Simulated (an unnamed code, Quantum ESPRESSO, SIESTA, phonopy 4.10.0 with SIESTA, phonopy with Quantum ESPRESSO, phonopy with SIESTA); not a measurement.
# RbSrH2I (P4/mmm): what a setting does to phonons from forces, part 3 of 3

Wanted: convergence of finite-displacement phonons of RbSrH2I (P4/mmm).

Quantum ESPRESSO 7.5; DFT PBEsol, plane waves, GBRV ultrasoft pseudopotentials (first level; the others are named where they enter).

So far, highest optical zone-centre mode (no LO-TO term) (cm⁻¹): step 5 (from forces to phonons, Quantum ESPRESSO PBEsol (own cell)) 891; step 7 (from forces to phonons, k mesh 8×8×5) 1213; step 10 (from forces to phonons, k mesh 2×2×1) 1194; step 13 (from forces to phonons, k mesh 3×3×2) 1211; step 16 (force constants by phonopy, k mesh 4×4×3) 1214.

The structure was built from a prototype and need not be the compound's stable phase.

## 18. Forces on displaced atoms, k mesh 6×6×4

Level of this step: DFT PBEsol, numerical atomic orbitals (DZ), PseudoDojo norm-conserving pseudopotentials converted to PSML (SIESTA).

File forces.py:

```python
import os
import numpy as np
from ase.io import read, write
from ase.units import Rydberg
from ase.calculators.siesta import Siesta
from ase.calculators.siesta.parameters import Species
from glob import glob

def calculator(label):
    return Siesta(label='siesta', directory=label, command='mpirun -n 4 siesta < PREFIX.fdf > PREFIX.out', xc='PBEsol', basis_set='DZ',
                  energy_shift=0.002 * Rydberg, mesh_cutoff=800 * Rydberg, spin='non-polarized', pseudo_path=os.path.abspath('pseudo'), symlink_pseudos=True,
                  species=[Species(symbol=e, basis_set='DZ', pseudopotential=e + '.psml') for e in ['Rb', 'Sr', 'H', 'I']],
                  fdf_arguments={'kgrid.MonkhorstPack': ['6 0 0 0.0', '0 6 0 0.0', '0 0 4 0.0'], 'SCF.DM.Tolerance': 1e-6, 'MaxSCFIterations': 200, 'SCF.MustConverge': True,
                                 'ElectronicTemperature': '0.01 eV', 'SCF.Mixer.Weight': 0.2, 'SCF.Mixer.History': 8, 'Diag.ParallelOverK': True,
                                 'Grid.CellSampling': ['0.5 0.5 0.0', '0.5 0.0 0.5', '0.0 0.5 0.5']})

forces = []
for name in sorted(glob('POSCAR-*')):
    atoms = read(name, format='vasp')
    atoms.calc = calculator(name.replace('POSCAR', 'disp'))
    forces.append(atoms.get_forces())
    print(name, 'energy', round(atoms.get_potential_energy(), 6), 'eV  largest force', round(float(abs(forces[-1]).max()), 5), 'eV/A', flush=True)
np.save('forces.npy', np.array(forces))
```

File POSCAR:

```
Rb Sr H  I 
 1.0000000000000000
     4.9220199999999998    0.0000000000000000    0.0000000000000000
     0.0000000000000000    4.9220199999999998    0.0000000000000000
     0.0000000000000000    0.0000000000000000    6.5117870999999985
 Rb  Sr  H   I  
   1   1   2   1
Direct
  0.0000000000000000  0.0000000000000000  0.0000000000000000
  0.5000000000000000  0.5000000000000000  0.4999999999999999
  0.5000000000000000  0.0000000000000000  0.4999999999999999
  0.0000000000000000  0.5000000000000000  0.4999999999999999
  0.5000000000000000  0.5000000000000000  0.0000000000000000
```

File displace.py:

```python
import phonopy
from phonopy.interface.calculator import read_crystal_structure, write_supercells_with_displacements

cell, info = read_crystal_structure('POSCAR', interface_mode='vasp')
ph = phonopy.Phonopy(cell, supercell_matrix=[1, 1, 1], primitive_matrix='P')
ph.generate_displacements(distance=0.02)
write_supercells_with_displacements('vasp', ph.supercell, ph.supercells_with_displacements)
ph.save('phonopy_disp.yaml')
print(len(ph.supercells_with_displacements), 'displaced supercells of', len(ph.supercell), 'atoms')
```

Started as:

```bash
$ python displace.py
$ python forces.py
```

The program printed:

```text
POSCAR-001 energy -2051.618975 eV  largest force 0.03494 eV/A
POSCAR-002 energy -2051.617619 eV  largest force 0.13867 eV/A
POSCAR-003 energy -2051.618799 eV  largest force 0.05558 eV/A
POSCAR-004 energy -2051.618164 eV  largest force 0.09887 eV/A
```

The largest force components lie between 0.035 and 0.14 eV/Å.

## 19. From forces to phonons, k mesh 6×6×4

File phonons.py:

```python
import numpy as np
import phonopy

ph = phonopy.load('phonopy_disp.yaml', produce_fc=False, is_nac=False)
f = np.load('forces.npy')
ph.forces = f - f.mean(axis=1, keepdims=True)
ph.produce_force_constants()
ph.symmetrize_force_constants()
ph.run_qpoints([[0, 0, 0]])
print('THz', np.round(ph.qpoints.frequencies[0], 3))
ph.set_irreps([0, 0, 0], degeneracy_tolerance=0.05)
ph.show_irreps()
```

Started as:

```bash
$ python phonons.py
```

The program printed:

```text
THz [-7.137 -2.87  -0.    -0.    -0.     0.466  0.466  3.529  3.529  5.402
 11.078 11.078 12.389 36.372 36.372]

-------------------------------
  Irreducible representations
-------------------------------
q-point: [0. 0. 0.]
Point group: 4/mmm
Point group at q-point: 4/mmm

Original rotation matrices:

     1         2         3         4         5         6
 --------  --------  --------  --------  --------  --------
  1  0  0  -1  0  0   0 -1  0   0  1  0  -1  0  0   1  0  0
  0  1  0   0 -1  0   1  0  0  -1  0  0   0 -1  0   0  1  0
  0  0  1   0  0 -1   0  0  1   0  0 -1   0  0  1   0  0 -1

     7         8         9        10        11        12
 --------  --------  --------  --------  --------  --------
[...]
13        14        15        16
 --------  --------  --------  --------
 -1  0  0   1  0  0   0  1  0   0 -1  0
  0  1  0   0 -1  0   1  0  0  -1  0  0
  0  0 -1   0  0  1   0  0 -1   0  0  1

Transformation matrix:

 1.000  0.000  0.000
 0.000  1.000  0.000
 0.000  0.000  1.000

Rotation matrices after transformation matrix:

[...]
0  0  1   0  0 -1   0  0 -1   0  0  1   0  0 -1   0  0  1

    C2'       sgv      C2''       sgd
 --------  --------  --------  --------
 -1  0  0   1  0  0   0  1  0   0 -1  0
  0  1  0   0 -1  0   1  0  0  -1  0  0
  0  0 -1   0  0  1   0  0 -1   0  0  1

Character table:

  1 (  -7.137): B2u
    ( 1,   0.0) ( 1, 180.0) ( 1, 180.0) ( 1,   0.0) ( 1,   0.0) ( 1, 180.0)
    ( 1, 180.0) ( 1,   0.0) ( 1, 180.0) ( 1,   0.0) ( 1,   0.0) ( 1, 180.0)
    ( 1, 180.0) ( 1,   0.0) ( 1,   0.0) ( 1, 180.0)

  2 (  -2.870): A2u
    ( 1,   0.0) ( 1, 180.0) ( 1,   0.0) ( 1, 180.0) ( 1,   0.0) ( 1, 180.0)
[...]
( 1, 180.0) ( 1,   0.0) ( 1, 180.0) ( 1,   0.0)

  3 (  -0.000): Not found. Try adjusting tolerance value in IRREPS.
[...]
( 1, 180.0) ( 1,   0.0) ( 1, 180.0) ( 1,   0.0)

  6 (   0.466): Eu
[...]
8 (   3.529): Eu
[...]
10 (   5.402): A2u
[...]
11 (  11.078): Eu
[...]
13 (  12.389): A2u
[...]
( 1, 180.0) ( 1,   0.0) ( 1, 180.0) ( 1,   0.0)

 14 (  36.372): Eu
    ( 2,   0.0) ( 2, 180.0) ( 0,   0.0) ( 0,   0.0) ( 2, 180.0) ( 2,   0.0)
    ( 0,   0.0) ( 0,   0.0) ( 0,   0.0) ( 0,   0.0) ( 0,   0.0) ( 0,   0.0)
    ( 0,   0.0) ( 0,   0.0) ( 0,   0.0) ( 0,   0.0)
```

The highest optical mode goes from 891 cm⁻¹ in the first run to 1213 cm⁻¹ in the same cell.

## 20. The two compared: Quantum ESPRESSO PBEsol GBRV ultrasoft 40 (own cell) and SIESTA PBEsol DZ, k 6x6x4

Modes are paired by rank here, not by symmetry.

Numbers from this step:

```
root-mean-square difference : 139.7 cm⁻¹
largest difference          : 321.8 cm⁻¹
```

Mode numbers are those of the first run; the acoustic modes at Γ are left out. Frequencies side by side, by row:

```csv
q (reciprocal lattice),mode,Quantum ESPRESSO PBEsol GBRV ultrasoft 40 (own cell) (cm⁻¹),"SIESTA PBEsol DZ, k 6x6x4 (cm⁻¹)"
0 0 0,1,-151.9,-238.1
0 0 0,2,-90.76,-95.75
0 0 0,6,21.69,15.55
0 0 0,7,21.69,15.55
0 0 0,8,103.6,117.7
0 0 0,9,103.6,117.7
0 0 0,10,133.6,180.2
0 0 0,11,286.8,369.5
0 0 0,12,323.5,369.5
0 0 0,13,323.5,413.2
0 0 0,14,891.5,1213
0 0 0,15,891.5,1213
```

The largest difference on the solved modes is 321.8 cm⁻¹, 36 % of the first level's highest frequency, between 891 and 1213 cm⁻¹ as paired by rank.

## 21. All levels side by side

Results are set side by side.

Optical modes at the zone centre, no LO-TO term. Levels:

```csv
level,volume (Å³/atom),highest (cm⁻¹),median (cm⁻¹),lowest optical (cm⁻¹),imaginary modes
Quantum ESPRESSO PBEsol GBRV ultrasoft 40 (own cell),31.55,891.5,118.6,-151.9,2
"SIESTA PBEsol DZ, k 8x8x5",31.55,1213,149,-235,2
"SIESTA PBEsol DZ, k 2x2x1",31.55,1194,143.7,-215.2,4
"SIESTA PBEsol DZ, k 3x3x2",31.55,1211,149.1,-230.9,2
"SIESTA PBEsol DZ, k 4x4x3",31.55,1214,148.9,-233.8,2
"SIESTA PBEsol DZ, k 6x6x4",31.55,1213,149,-238.1,2
```

The highest mode spans 891.5 to 1213.7 cm⁻¹ over the rows.

## 22. Summary of results

- space group after relaxation: P4/mmm
- highest and lowest optical mode, Quantum ESPRESSO PBEsol GBRV ultrasoft 40 (own cell): 892 and -152 cm⁻¹
- highest and lowest optical mode, SIESTA PBEsol DZ, k 8x8x5: 1213 and -235 cm⁻¹
- highest and lowest optical mode, SIESTA PBEsol DZ, k 2x2x1: 1194 and -215 cm⁻¹
- highest and lowest optical mode, SIESTA PBEsol DZ, k 3x3x2: 1211 and -231 cm⁻¹
- highest and lowest optical mode, SIESTA PBEsol DZ, k 4x4x3: 1214 and -234 cm⁻¹
- highest and lowest optical mode, SIESTA PBEsol DZ, k 6x6x4: 1213 and -238 cm⁻¹
- highest optical zone-centre mode (no LO-TO term) (first level): 891.5 cm⁻¹

Beside k 8x8x5, k 3x3x2, k 4x4x3 and k 6x6x4 hold all modes within the tolerance of 9 cm⁻¹, while k 2x2x1 moves one by 94.1 cm⁻¹. Against the plane-wave reference k 8x8x5 misses by 16 % of its highest frequency (root mean square), an offset that the series doesn't resolve (program, basis, potentials). With Quantum ESPRESSO PBEsol the optical modes of RbSrH2I at the zone centre run from 152i to 891 cm⁻¹, so the structure is a saddle point at this level. Without the LO-TO term the highest polar mode is the transverse one. Every level has imaginary modes at the zone centre, so this structure is a saddle point. All members share one cell. These are harmonic frequencies at zero temperature: anharmonic shifts and linewidths and thermal expansion are left out. Spin-orbit coupling is left out, which can matter for the heavy elements here. The unnamed code's run uses PAW files made for PBE under another functional. The structure is a hypothetical one, built on a prototype.

[Host names and launcher messages were left out of these logs when they were recorded.]

[Logs are printed without paths, hosts, clocks, repeated set-up lines and the standing remarks that a program may print on its own settings, such as how far it seeks lower states.]

[Hosts, paths, dates, database ids (printed as entryN), source tags and the programs' standing remarks are cut or masked in the printed files.]
